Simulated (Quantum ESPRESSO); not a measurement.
Records of electronic-structure calculations.

```json
{"subject": "TePb: relaxation and first checks", "lattice_ang": [[0.0, 3.2183, 3.2183], [3.2183, 0.0, 3.2183], [3.2183, 3.2183, 0.0]], "atoms": [["Pb", 0.0, 0.0, 0.0], ["Te", 0.5, 0.5, 0.5]], "method": "DFT PBEsol, scalar-relativistic, plane waves, GBRV ultrasoft pseudopotentials", "program": "Quantum ESPRESSO 7.5", "settings_of_one_run": "cutoff 40 Ry, 6×6×6 k-mesh, fixed occupations, SCF threshold 1.00e-11 Ry", "cost": "4 runs, 35 s in all on 8 MPI ranks of Arm Neoverse V1, shared host (the runs of this entry)", "results": {"volume_per_atom": "33.3 Å³", "gap_on_the_k_mesh_of_the_ground_state": "0.612 eV"}}
```

[Launcher and loader lines and one remark on files are left out of these logs.]

[Logs are printed without paths, hosts, clocks, repeated set-up lines and the standing remarks that a program may print on its own settings, such as how far it seeks lower states.]

[Hosts, paths, dates, database ids (printed as entryN), source tags and the programs' standing remarks are cut or masked in the printed files.]
